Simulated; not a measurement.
## F on Ta(110): change of the work function

How does F on the hollow site change the work function of Ta(110) as the layer fills?

Program: an electronic-structure code. Level of theory: plane-wave DFT, PBE-D3(BJ), built-in PAW, in the first sound run; inputs show where later runs differ. Results are calculated unless marked as measured.

## (1) Set-up

The cell holds 4 atoms: 4 Ta. Its edges and angles: a = 2.867 Å, b = 2.867 Å, c = 25.022 Å, α = 90.0°, β = 90.0°, γ = 70.5°. Vacuum lies along c.

## (2) The clean slab

The bare slab comes first, as the zero from which every change is counted. The two lowest layers are held at bulk places and the upper ones relax. The dipole correction removes the false field that a one-sided slab makes across the periodic vacuum, so each face gets a flat vacuum level of its own.

The input, input.yaml:

```yaml
crystal:
  lattice:
    - [2.3405234457, -1.655, 0.0]
    - [2.3405234457, 1.655, 0.0]
    - [0.0, 0.0, 25.0215703372]
  atoms:
    - { symbol: Ta, position: [0.0, 0.0, 0.3596896549] }
    - { symbol: Ta, position: [0.5, 0.5, 0.453229885] }
    - { symbol: Ta, position: [0.0, 0.0, 0.546770115] }
    - { symbol: Ta, position: [0.5, 0.5, 0.6403103451] }
kpoints:
  mp_grid: { grid: [11, 11, 1] }
hamiltonian:
  xc: pbe
  dispersion: d3bj
scf:
  occupations: { method: fermi_dirac, width: 0.1 }
  convergence: { dr2_threshold: 1.0e-08 }
efield:
  axis: 3
  dipole_correction: true
  ramp_position: 0.97
  ramp_width: 0.06
relax:
  f_tol: 0.02
  max_steps: 60
  constraints: [{ sites: [0, 1] }]
output:
  write_potential: true
  write_density: true
  volumetric_format: npy
```

The run is started by

```
dft run input.yaml --threads 4 --pin off --max-ram 6144MiB --backend cpu --events-out ev --progress --plain --runs-dir out
```

Numbers of over 12 decimals in the logs are rounded to 6 here.

Log:

```text
Engine: dft, aarch64-unknown-linux-gnu
Pseudopotentials: kind: paw
Pseudopotential: Ta, paw, valence charge 13, recommended cutoff 420 eV (normal), Ta.paw
Functional definition: PBE
  parameter kappa = 0.804
  parameter beta = 0.066725
  exchange = pbe_x(kappa = kappa, mu = beta*pi^2/3)
  correlation = pbe_c(beta = beta)
Crystal: 4 atoms, lattice volume = 193.845 Å³
Basis set: ecut = 420 eV, 3793 PW (Γ), exchange–correlation on 40×40×360 points (8 copies of the dense FFT grid, shifted against one another)
Bands: 32, of which v1, the nominal top of the filled ones, is band 26 counted from 1 (25 counted from 0)
Symmetry: 4 space group operations
k-points: 36 of 121
Non-local potential: Ta, projectors of the file, l = 0: 3, l = 1: 2, l = 2: 2, l = 3: 1
PAW form: soft (Blöchl's): semilocal exchange-correlation on the pseudo side does not see the compensation charge
PAW one-centre angular grid: Ta, 590 points (default); XC on 64 Gauss nodes
Initial density: superposition of atomic densities (neutral atoms: chi_scale 0, normalization atom), corrected by the library's trained network
Initial wavefunctions: pseudopotential atomic-orbital guess
Functional: x = pbe(κ = 0.804, μ = 0.219515), c = pbe(β = 0.066725)
SCF iter   1: F=—  HF=-39728.703742 eV  |F-HF|=—  |Δ(HF+E_count)|=         —  Δρ=5.74e-3  dr2=1.29e0  ethr=1.77e-3  p=0.000 e·Å  D=2.87e-15 V/Å  ΔV_dip=-0.00 eV  dr2_dipole=4.39e-7  V_vac-E_F(+/−)=4.99/4.99 eV  ⟨swp⟩=7.2  Hψ=5576  notcnv=0
efield: sawtooth ramp at fractional position 0.9700 (set: `efield.ramp_position`, or a place that a band, a saddle search or an elastic batch's reference lends), width 0.0600; the density the first Hamiltonian is built on has a dipole p = 0.000 e·Å; the dipole correction subtracts the counter field D = 2.87e-15 V/Å, which shifts the + side's vacuum level by -0.00 eV against the − side's; the planar-averaged density in the ramp window peaks in size at 1.7e-5 e/Å³
preconditioner: auto → LDOS  [metal: Δε(μ)=0.046 eV  Ē_g=3.857 eV  σ=0.100 eV  W_gap=0.12  n_scr=16 (ndim 8)  ℏωp=11.9 eV  f_vac=0.544  D(μ)=5.13/eV (n_scr^D=16)  β→1.0]
SCF iter   2: F=—  HF=-39728.660831 eV  |F-HF|=—  |Δ(HF+E_count)|=   4.29e-2  Δρ=1.67e-3  dr2=2.11e-2  ethr=1.77e-3  p=0.000 e·Å  D=8.43e-6 V/Å  ΔV_dip=-0.00 eV  dr2_dipole=7.31e-7  V_vac-E_F(+/−)=4.81/4.81 eV  ⟨swp⟩=1.6  Hψ=1466  notcnv=0
SCF iter   3: F=—  HF=-39728.661284 eV  |F-HF|=—  |Δ(HF+E_count)|=   4.53e-4  Δρ=4.43e-4  dr2=2.61e-3  ethr=4.06e-5  p=-0.000 e·Å  D=-7.82e-7 V/Å  ΔV_dip=0.00 eV  dr2_dipole=1.41e-8  V_vac-E_F(+/−)=4.83/4.83 eV  ⟨swp⟩=2.1  Hψ=1567  notcnv=0
SCF iter   4: F=—  HF=-39728.661296 eV  |F-HF|=—  |Δ(HF+E_count)|=   1.19e-5  Δρ=1.28e-4  dr2=3.01e-5  ethr=5.02e-6  p=-0.000 e·Å  D=-7.56e-7 V/Å  ΔV_dip=0.00 eV  dr2_dipole=4.80e-10  V_vac-E_F(+/−)=4.82/4.82 eV  ⟨swp⟩=2.1  Hψ=1523  notcnv=0
SCF iter   5: F=—  HF=-39728.661299 eV  |F-HF|=—  |Δ(HF+E_count)|=   3.08e-6  Δρ=3.69e-5  dr2=2.38e-6  ethr=5.78e-8  p=-0.000 e·Å  D=-7.73e-7 V/Å  ΔV_dip=0.00 eV  dr2_dipole=1.96e-11  V_vac-E_F(+/−)=4.82/4.82 eV  ⟨swp⟩=3.1  Hψ=2302  notcnv=0
SCF iter   6: F=—  HF=-39728.661180 eV  |F-HF|=—  |Δ(HF+E_count)|=   1.19e-4  Δρ=1.37e-5  dr2=8.21e-7  ethr=4.58e-9  p=-0.000 e·Å  D=-2.30e-7 V/Å  ΔV_dip=0.00 eV  dr2_dipole=2.75e-12  V_vac-E_F(+/−)=4.82/4.82 eV  ⟨swp⟩=2.4  Hψ=2082  notcnv=0
SCF iter   7: F=—  HF=-39728.661180 eV  |F-HF|=—  |Δ(HF+E_count)|=   1.32e-7  Δρ=3.01e-6  dr2=2.00e-8  ethr=1.58e-9  p=-0.000 e·Å  D=-1.70e-7 V/Å  ΔV_dip=0.00 eV  dr2_dipole=8.98e-13  V_vac-E_F(+/−)=4.82/4.82 eV  ⟨swp⟩=2.3  Hψ=1940  notcnv=0
SCF iter   8: F=-39728.661180 eV  HF=-39728.661180 eV  |F-HF|=6.36e-9  |Δ(HF+E_count)|=   5.46e-8  Δρ=8.65e-7  dr2=2.50e-9  ethr=1.92e-11  p=-0.000 e·Å  D=-6.89e-8 V/Å  ΔV_dip=0.00 eV  dr2_dipole=8.68e-14  V_vac-E_F(+/−)=4.82/4.82 eV  ⟨swp⟩=10.8  Hψ=8617  notcnv=0
SCF 1 converged in 8 iterations: F = -39728.661180 eV  dr2 = 2.50e-9
  greatest PAW one-centre occupation: 0.999 electrons in one spin orbital (limit 2), on the Ta atom at site 3 (counted from 0), in its partial waves of l = 0
relax step   1: F+E_penalty+E_count = -39728.66117981 eV  Δ(F+E_penalty+E_count) = +0.000e0 eV  max|allowed force component| = 5.566e-1 eV/Å  Δτ_max = 0.0000 Å  (8 SCF iters, accepted)
Initial density: handed on by an earlier stage of this run
Initial wavefunctions: those handed on with the density
iter 1 solved again at ethr=2.87e-3 eV; its pass at ethr=3.10e-3 eV (dr2=1.49e0 eV) is discarded
SCF iter   1: F=—  HF=-39728.772473 eV  |F-HF|=—  |Δ(HF+E_count)|=         —  Δρ=9.92e-3  dr2=1.25e0  ethr=2.87e-3  p=0.000 e·Å  D=6.92e-7 V/Å  ΔV_dip=-0.00 eV  dr2_dipole=3.82e-2  V_vac-E_F(+/−)=4.85/4.85 eV  ⟨swp⟩=1.0  Hψ=4652  notcnv=0
efield: sawtooth ramp at fractional position 0.9700 (set: `efield.ramp_position`, or a place that a band, a saddle search or an elastic batch's reference lends), width 0.0600; the density the first Hamiltonian is built on has a dipole p = 0.000 e·Å; the dipole correction subtracts the counter field D = 6.92e-7 V/Å, which shifts the + side's vacuum level by -0.00 eV against the − side's; the planar-averaged density in the ramp window peaks in size at 8.3e-6 e/Å³
preconditioner: auto → LDOS  [metal: Δε(μ)=0.017 eV  Ē_g=3.962 eV  σ=0.100 eV  W_gap=0.04  n_scr=16 (ndim 8)  ℏωp=11.9 eV  f_vac=0.554  D(μ)=4.69/eV (n_scr^D=16)  β→1.0]
SCF iter   2: F=—  HF=-39728.709717 eV  |F-HF|=—  |Δ(HF+E_count)|=   6.28e-2  Δρ=5.43e-3  dr2=2.94e-1  ethr=2.40e-3  p=0.014 e·Å  D=1.30e-2 V/Å  ΔV_dip=-0.32 eV  dr2_dipole=2.03e-4  V_vac-E_F(+/−)=4.49/4.81 eV  ⟨swp⟩=2.9  Hψ=1799  notcnv=0
SCF iter   3: F=—  HF=-39728.682685 eV  |F-HF|=—  |Δ(HF+E_count)|=   2.70e-2  Δρ=1.76e-3  dr2=3.02e-2  ethr=5.66e-4  p=0.006 e·Å  D=5.49e-3 V/Å  ΔV_dip=-0.14 eV  dr2_dipole=1.67e-3  V_vac-E_F(+/−)=4.69/4.83 eV  ⟨swp⟩=2.9  Hψ=2149  notcnv=0
SCF iter   4: F=—  HF=-39728.678663 eV  |F-HF|=—  |Δ(HF+E_count)|=   4.02e-3  Δρ=3.86e-4  dr2=6.24e-4  ethr=5.81e-5  p=0.006 e·Å  D=5.95e-3 V/Å  ΔV_dip=-0.15 eV  dr2_dipole=1.76e-6  V_vac-E_F(+/−)=4.68/4.83 eV  ⟨swp⟩=2.7  Hψ=1995  notcnv=0
SCF iter   5: F=—  HF=-39728.678814 eV  |F-HF|=—  |Δ(HF+E_count)|=   1.51e-4  Δρ=1.25e-4  dr2=4.95e-5  ethr=1.20e-6  p=0.006 e·Å  D=5.73e-3 V/Å  ΔV_dip=-0.14 eV  dr2_dipole=1.33e-6  V_vac-E_F(+/−)=4.68/4.82 eV  ⟨swp⟩=2.2  Hψ=1637  notcnv=0
SCF iter   6: F=—  HF=-39728.678822 eV  |F-HF|=—  |Δ(HF+E_count)|=   8.31e-6  Δρ=3.75e-5  dr2=1.55e-5  ethr=9.53e-8  p=0.006 e·Å  D=5.44e-3 V/Å  ΔV_dip=-0.14 eV  dr2_dipole=4.09e-6  V_vac-E_F(+/−)=4.69/4.82 eV  ⟨swp⟩=2.7  Hψ=2062  notcnv=0
[...]
preconditioner: auto → LDOS  [metal: Δε(μ)=0.042 eV  Ē_g=3.880 eV  σ=0.100 eV  W_gap=0.10  n_scr=16 (ndim 8)  ℏωp=11.9 eV  f_vac=0.553  D(μ)=5.15/eV (n_scr^D=16)  β→1.0]
SCF iter   2: F=—  HF=-39728.701981 eV  |F-HF|=—  |Δ(HF+E_count)|=   8.81e-3  Δρ=2.21e-3  dr2=2.92e-2  ethr=3.79e-4  p=0.002 e·Å  D=1.59e-3 V/Å  ΔV_dip=-0.04 eV  dr2_dipole=1.09e-3  V_vac-E_F(+/−)=4.79/4.83 eV  ⟨swp⟩=2.0  Hψ=2009  notcnv=0
SCF iter   3: F=—  HF=-39728.698267 eV  |F-HF|=—  |Δ(HF+E_count)|=   3.71e-3  Δρ=7.14e-4  dr2=4.29e-3  ethr=5.62e-5  p=0.004 e·Å  D=3.49e-3 V/Å  ΔV_dip=-0.09 eV  dr2_dipole=4.19e-5  V_vac-E_F(+/−)=4.74/4.83 eV  ⟨swp⟩=2.4  Hψ=2092  notcnv=0
SCF iter   4: F=—  HF=-39728.697521 eV  |F-HF|=—  |Δ(HF+E_count)|=   7.46e-4  Δρ=1.78e-4  dr2=1.57e-4  ethr=8.24e-6  p=0.003 e·Å  D=2.94e-3 V/Å  ΔV_dip=-0.07 eV  dr2_dipole=1.19e-5  V_vac-E_F(+/−)=4.75/4.83 eV  ⟨swp⟩=2.8  Hψ=1945  notcnv=0
SCF iter   5: F=—  HF=-39728.697534 eV  |F-HF|=—  |Δ(HF+E_count)|=   1.34e-5  Δρ=4.67e-5  dr2=1.14e-5  ethr=3.01e-7  p=0.003 e·Å  D=2.70e-3 V/Å  ΔV_dip=-0.07 eV  dr2_dipole=4.41e-9  V_vac-E_F(+/−)=4.76/4.83 eV  ⟨swp⟩=2.1  Hψ=1782  notcnv=0
SCF iter   6: F=—  HF=-39728.697531 eV  |F-HF|=—  |Δ(HF+E_count)|=   3.12e-6  Δρ=1.45e-5  dr2=8.41e-7  ethr=2.18e-8  p=0.003 e·Å  D=2.69e-3 V/Å  ΔV_dip=-0.07 eV  dr2_dipole=8.98e-8  V_vac-E_F(+/−)=4.76/4.83 eV  ⟨swp⟩=2.3  Hψ=1881  notcnv=0
SCF iter   7: F=—  HF=-39728.697408 eV  |F-HF|=—  |Δ(HF+E_count)|=   1.23e-4  Δρ=4.78e-6  dr2=8.41e-8  ethr=1.62e-9  p=0.003 e·Å  D=2.66e-3 V/Å  ΔV_dip=-0.07 eV  dr2_dipole=3.27e-9  V_vac-E_F(+/−)=4.76/4.83 eV  ⟨swp⟩=2.7  Hψ=2081  notcnv=0
SCF iter   8: F=-39728.697408 eV  HF=-39728.697408 eV  |F-HF|=1.17e-8  |Δ(HF+E_count)|=   2.38e-8  Δρ=1.46e-6  dr2=6.00e-9  ethr=1.92e-11  p=0.003 e·Å  D=2.67e-3 V/Å  ΔV_dip=-0.07 eV  dr2_dipole=8.96e-11  V_vac-E_F(+/−)=4.76/4.83 eV  ⟨swp⟩=11.1  Hψ=8978  notcnv=0
SCF 3 converged in 8 iterations: F = -39728.697408 eV  dr2 = 6.00e-9
relax step   3: F+E_penalty+E_count = -39728.69740822 eV  Δ(F+E_penalty+E_count) = -1.870e-2 eV  max|allowed force component| = 9.193e-2 eV/Å  Δτ_max = 0.0407 Å  (8 SCF iters, accepted)
[...]
relax step   4: F+E_penalty+E_count = -39728.69758430 eV  Δ(F+E_penalty+E_count) = -1.761e-4 eV  max|allowed force component| = 4.419e-2 eV/Å  Δτ_max = 0.0275 Å  (8 SCF iters, accepted)
SCF iter   1: F=—  HF=-39728.698835 eV  |F-HF|=—  |Δ(HF+E_count)|=         —  Δρ=1.04e-3  dr2=2.80e-2  ethr=5.61e-4  p=0.003 e·Å  D=2.65e-3 V/Å  ΔV_dip=-0.07 eV  dr2_dipole=5.07e-3  V_vac-E_F(+/−)=4.76/4.83 eV  ⟨swp⟩=2.1  Hψ=1900  notcnv=0
efield: sawtooth ramp at fractional position 0.9700 (set: `efield.ramp_position`, or a place that a band, a saddle search or an elastic batch's reference lends), width 0.0600; the density the first Hamiltonian is built on has a dipole p = 0.003 e·Å; the dipole correction subtracts the counter field D = 2.65e-3 V/Å, which shifts the + side's vacuum level by -0.07 eV against the − side's; the planar-averaged density in the ramp window peaks in size at 6.4e-6 e/Å³
preconditioner: auto → LDOS  [metal: Δε(μ)=0.046 eV  Ē_g=3.885 eV  σ=0.100 eV  W_gap=0.11  n_scr=16 (ndim 8)  ℏωp=11.9 eV  f_vac=0.551  D(μ)=5.11/eV (n_scr^D=16)  β→1.0]
SCF iter   2: F=—  HF=-39728.698249 eV  |F-HF|=—  |Δ(HF+E_count)|=   5.86e-4  Δρ=2.62e-4  dr2=4.83e-4  ethr=5.39e-5  p=0.003 e·Å  D=3.25e-3 V/Å  ΔV_dip=-0.08 eV  dr2_dipole=2.38e-9  V_vac-E_F(+/−)=4.74/4.82 eV  ⟨swp⟩=1.0  Hψ=1440  notcnv=0
SCF iter   3: F=—  HF=-39728.698194 eV  |F-HF|=—  |Δ(HF+E_count)|=   5.49e-5  Δρ=1.32e-4  dr2=2.07e-4  ethr=9.30e-7  p=0.003 e·Å  D=2.76e-3 V/Å  ΔV_dip=-0.07 eV  dr2_dipole=2.91e-5  V_vac-E_F(+/−)=4.76/4.82 eV  ⟨swp⟩=2.8  Hψ=2124  notcnv=0
SCF iter   4: F=—  HF=-39728.698185 eV  |F-HF|=—  |Δ(HF+E_count)|=   8.58e-6  Δρ=4.91e-5  dr2=3.78e-5  ethr=3.99e-7  p=0.003 e·Å  D=2.80e-3 V/Å  ΔV_dip=-0.07 eV  dr2_dipole=2.97e-6  V_vac-E_F(+/−)=4.76/4.83 eV  ⟨swp⟩=1.8  Hψ=1442  notcnv=0
SCF iter   5: F=—  HF=-39728.698175 eV  |F-HF|=—  |Δ(HF+E_count)|=   9.94e-6  Δρ=1.19e-5  dr2=2.26e-6  ethr=7.27e-8  p=0.003 e·Å  D=2.78e-3 V/Å  ΔV_dip=-0.07 eV  dr2_dipole=4.67e-7  V_vac-E_F(+/−)=4.76/4.83 eV  ⟨swp⟩=1.3  Hψ=1254  notcnv=0
SCF iter   6: F=—  HF=-39728.698054 eV  |F-HF|=—  |Δ(HF+E_count)|=   1.21e-4  Δρ=2.41e-6  dr2=5.53e-8  ethr=4.35e-9  p=0.003 e·Å  D=2.76e-3 V/Å  ΔV_dip=-0.07 eV  dr2_dipole=2.29e-9  V_vac-E_F(+/−)=4.76/4.83 eV  ⟨swp⟩=2.2  Hψ=1669  notcnv=0
SCF iter   7: F=-39728.698054 eV  HF=-39728.698054 eV  |F-HF|=2.84e-9  |Δ(HF+E_count)|=   1.64e-8  Δρ=8.38e-7  dr2=2.98e-9  ethr=1.92e-11  p=0.003 e·Å  D=2.75e-3 V/Å  ΔV_dip=-0.07 eV  dr2_dipole=4.84e-11  V_vac-E_F(+/−)=4.76/4.83 eV  ⟨swp⟩=11.1  Hψ=9107  notcnv=0
SCF 5 converged in 7 iterations: F = -39728.698054 eV  dr2 = 2.98e-9
relax step   5: F+E_penalty+E_count = -39728.69805434 eV  Δ(F+E_penalty+E_count) = -4.700e-4 eV  max|allowed force component| = 1.565e-3 eV/Å  Δτ_max = 0.0148 Å  (7 SCF iters, accepted)
NSCF: frozen V_eff on 36 k-points
the band table was solved once a step of the walk had ended and its energy, with any forces and stress, was formed, with the checks that follow a solve (5942 applications of the Hamiltonian). They found nothing against the state; the energy, forces and stress were not computed again (output.eigenvalues in the input reference)
SCF converged after 7 iterations
Free energy (F): -39728.698054 eV
Harris-Foulkes:  -39728.698054 eV  (|F-HF|=2.84e-9)
Internal energy: -39728.526910 eV  (E = F + TS)
E sigma→0 (E₀):  -39728.612482 eV
Entropy (-TS):   -0.171145 eV (-42.786 meV/atom)
Fermi energy:    4.105969 eV
Dipole field:    D = 0.002755 V/Å  (p = 0.002952 e·Å, saw-weighted, corrected)
Work function:   Φ+ = 4.7565 eV   Φ− = 4.8254 eV
Levels:          The Fermi level and band energies are counted from a zero that moves with the ramp; work functions are not
--- Per-component energies (eV) ---
  E_band       = -1175.884434
  E_kinetic    = 1458.816433
  E_local      = -56101.221494  (includes V_loc(G=0)·N_el)
  E_nonlocal   = 60.011433
  E_hartree    = 27334.641718
  E_xc         = -870.452392
  E_vxc        = -811.668113  (∫ρ·V_xc dr)
  E_paw        = -33586.091685  (= ΣΔE_a)
  E_vpaw       = -451.119195  (= ΣTr[D̂ρ^β])
  E_aug_tail   = 0.000572  (compensation charges beyond the density's cutoff)
  E_efield     = 0.000004  (sawtooth field / dipole correction)
  E_vefield    = 0.006208  (∫n·V_field dr)
  E_ewald      = 21977.678889
  E_disp       = -1.910388  (pairwise vdW)
  E_smearing   = -0.171145  (= −TS)
  E_closure    = 0.000000  (closes the sum)
  Σ components = -39728.698054   (vs F -39728.698054, Δ=0.00e0)
--- Forces (eV/Å), atoms counted from 1 ---
  atom   1  Ta     0.00000000     0.00000000     0.55980910
  atom   2  Ta     0.00000000     0.00000000    -0.55869252
  atom   3  Ta     0.00000000     0.00000000     0.00042759
  atom   4  Ta     0.00000000     0.00000000    -0.00156468
  max |Σ_I F_I| component: 2.05e-5 eV/Å
--- Band table (eV; the first three rows and the last of 36) ---
  k-point 0: bands = [... 22 lower, 3.5967, 3.7864, 3.9038, 4.4707, 4.5590, 4.7248, 5.0330, 5.4187, ... 2 higher]
  k-point 1: bands = [... 22 lower, 3.5012, 3.7607, 3.8939, 4.2123, 4.4701, 4.8023, 5.0498, 5.1679, ... 2 higher]
  k-point 2: bands = [... 22 lower, 3.3219, 3.5721, 3.7213, 3.8586, 4.0774, 4.3273, 5.3683, 5.5137, ... 2 higher]
  k-point 35: bands = [... 22 lower, 2.7355, 3.3353, 3.9133, 5.4500, 5.6014, 6.2736, 6.5911, 6.8545, ... 2 higher]
--- Relaxed structure (5 steps of the walk, 5 accepted, 0 SCFs on fresh bases) ---
  F+E_penalty+E_count = -39728.69805434 eV   max|allowed force component| = 1.565e-3 eV/Å
  atoms:
    - { symbol: Ta, position: [0.0, 0.0, 0.3596896549] }
    - { symbol: Ta, position: [0.5, 0.5, 0.453230] }
    - { symbol: Ta, position: [0.0, 0.0, 0.545504] }
    - { symbol: Ta, position: [0.5, 0.5, 0.634660] }
```

Elapsed: 64 s, on 4 threads of Arm Neoverse N1, shared host; peak memory 0.54 GiB.

Relaxation path:

| step | energy less that of the first step (eV) | largest force component (eV/Å) |
| --- | --- | --- |
| 1 | 0.0000 | 0.5566 |
| 2 | -0.0175 | 0.5943 |
| 3 | -0.0362 | 0.0919 |
| 4 | -0.0364 | 0.0442 |
| 5 | -0.0369 | 0.0016 |

The run keeps the 4 symmetry operations that it works with, so distortions that break them were not tested.

The atoms that moved most (Å):

```
atom     dx     dy      dz  length
 Ta4  0.000  0.000  -0.141   0.141
 Ta3  0.000  0.000  -0.032   0.032
```

Numbers from this step:

| Property | Result |
| --- | --- |
| energy at zero smearing | -39728.6125 eV |
| work function, upper face | 4.756 eV |
| work function, lower face | 4.825 eV |
| dipole along the normal | 0.002952 e·Å |
| step between the vacuum levels | -0.06894 eV |

Running mean over 2.341 Å of the planar mean; the ramp of the sawtooth is left out. Electron's electrostatic potential energy less the Fermi level against z:

z (Å), electron's electrostatic potential energy less the Fermi level (eV) and a bar from the least value:
```
      3.5        4.8 ##############################
      4.0        4.8 ##############################
      4.5        4.8 ##############################
      5.0        4.8 ##############################
      5.5        4.8 ##############################
      6.0        4.6 ##############################
      6.5        4.2 #############################
      7.0        3.0 ##########################
      7.5       -0.2 ####################
      8.0       -5.2 ###########
      8.5       -8.9 ####
      9.0      -10.1 ##
      9.5      -10.1 ##
     10.0      -10.0 ##
     10.5      -10.0 ##
     11.0      -10.0 ##
     11.5      -10.0 ##
     12.0      -10.2 ##
     12.5      -10.3 #
     13.0      -10.2 ##
     13.5      -10.1 ##
     14.0      -10.4 #
     14.5      -10.9 
     15.0      -11.0 
     15.5      -10.6 #
     16.0      -10.1 ##
     16.5       -8.3 #####
     17.0       -4.0 #############
     17.5        0.7 ######################
     18.0        3.3 ###########################
     18.5        4.3 #############################
     19.0        4.6 ##############################
     19.5        4.7 ##############################
     20.0        4.7 ##############################
     20.5        4.8 ##############################
     21.0        4.8 ##############################
     21.5        4.8 ##############################
```

The relaxation took 5 steps and lowered the energy by 0.037 eV; the largest force on the free atoms ends at 0.0016 eV/Å.

The work function of the upper face is 4.76 eV.

(Continued in part 2 of 5.)

[Logs are printed without paths, hosts, clocks, repeated set-up lines and the standing remarks that a program may print on its own settings, such as how far it seeks lower states.]

[Hosts, paths, dates, database ids (printed as entryN), source tags and the programs' standing remarks are cut or masked in the printed files.]

[Maps of the electrostatic potential energy from the program leave out the sawtooth potential of an applied field or a dipole correction, so their vacuum need not be flat; planar profiles and work functions include it.]
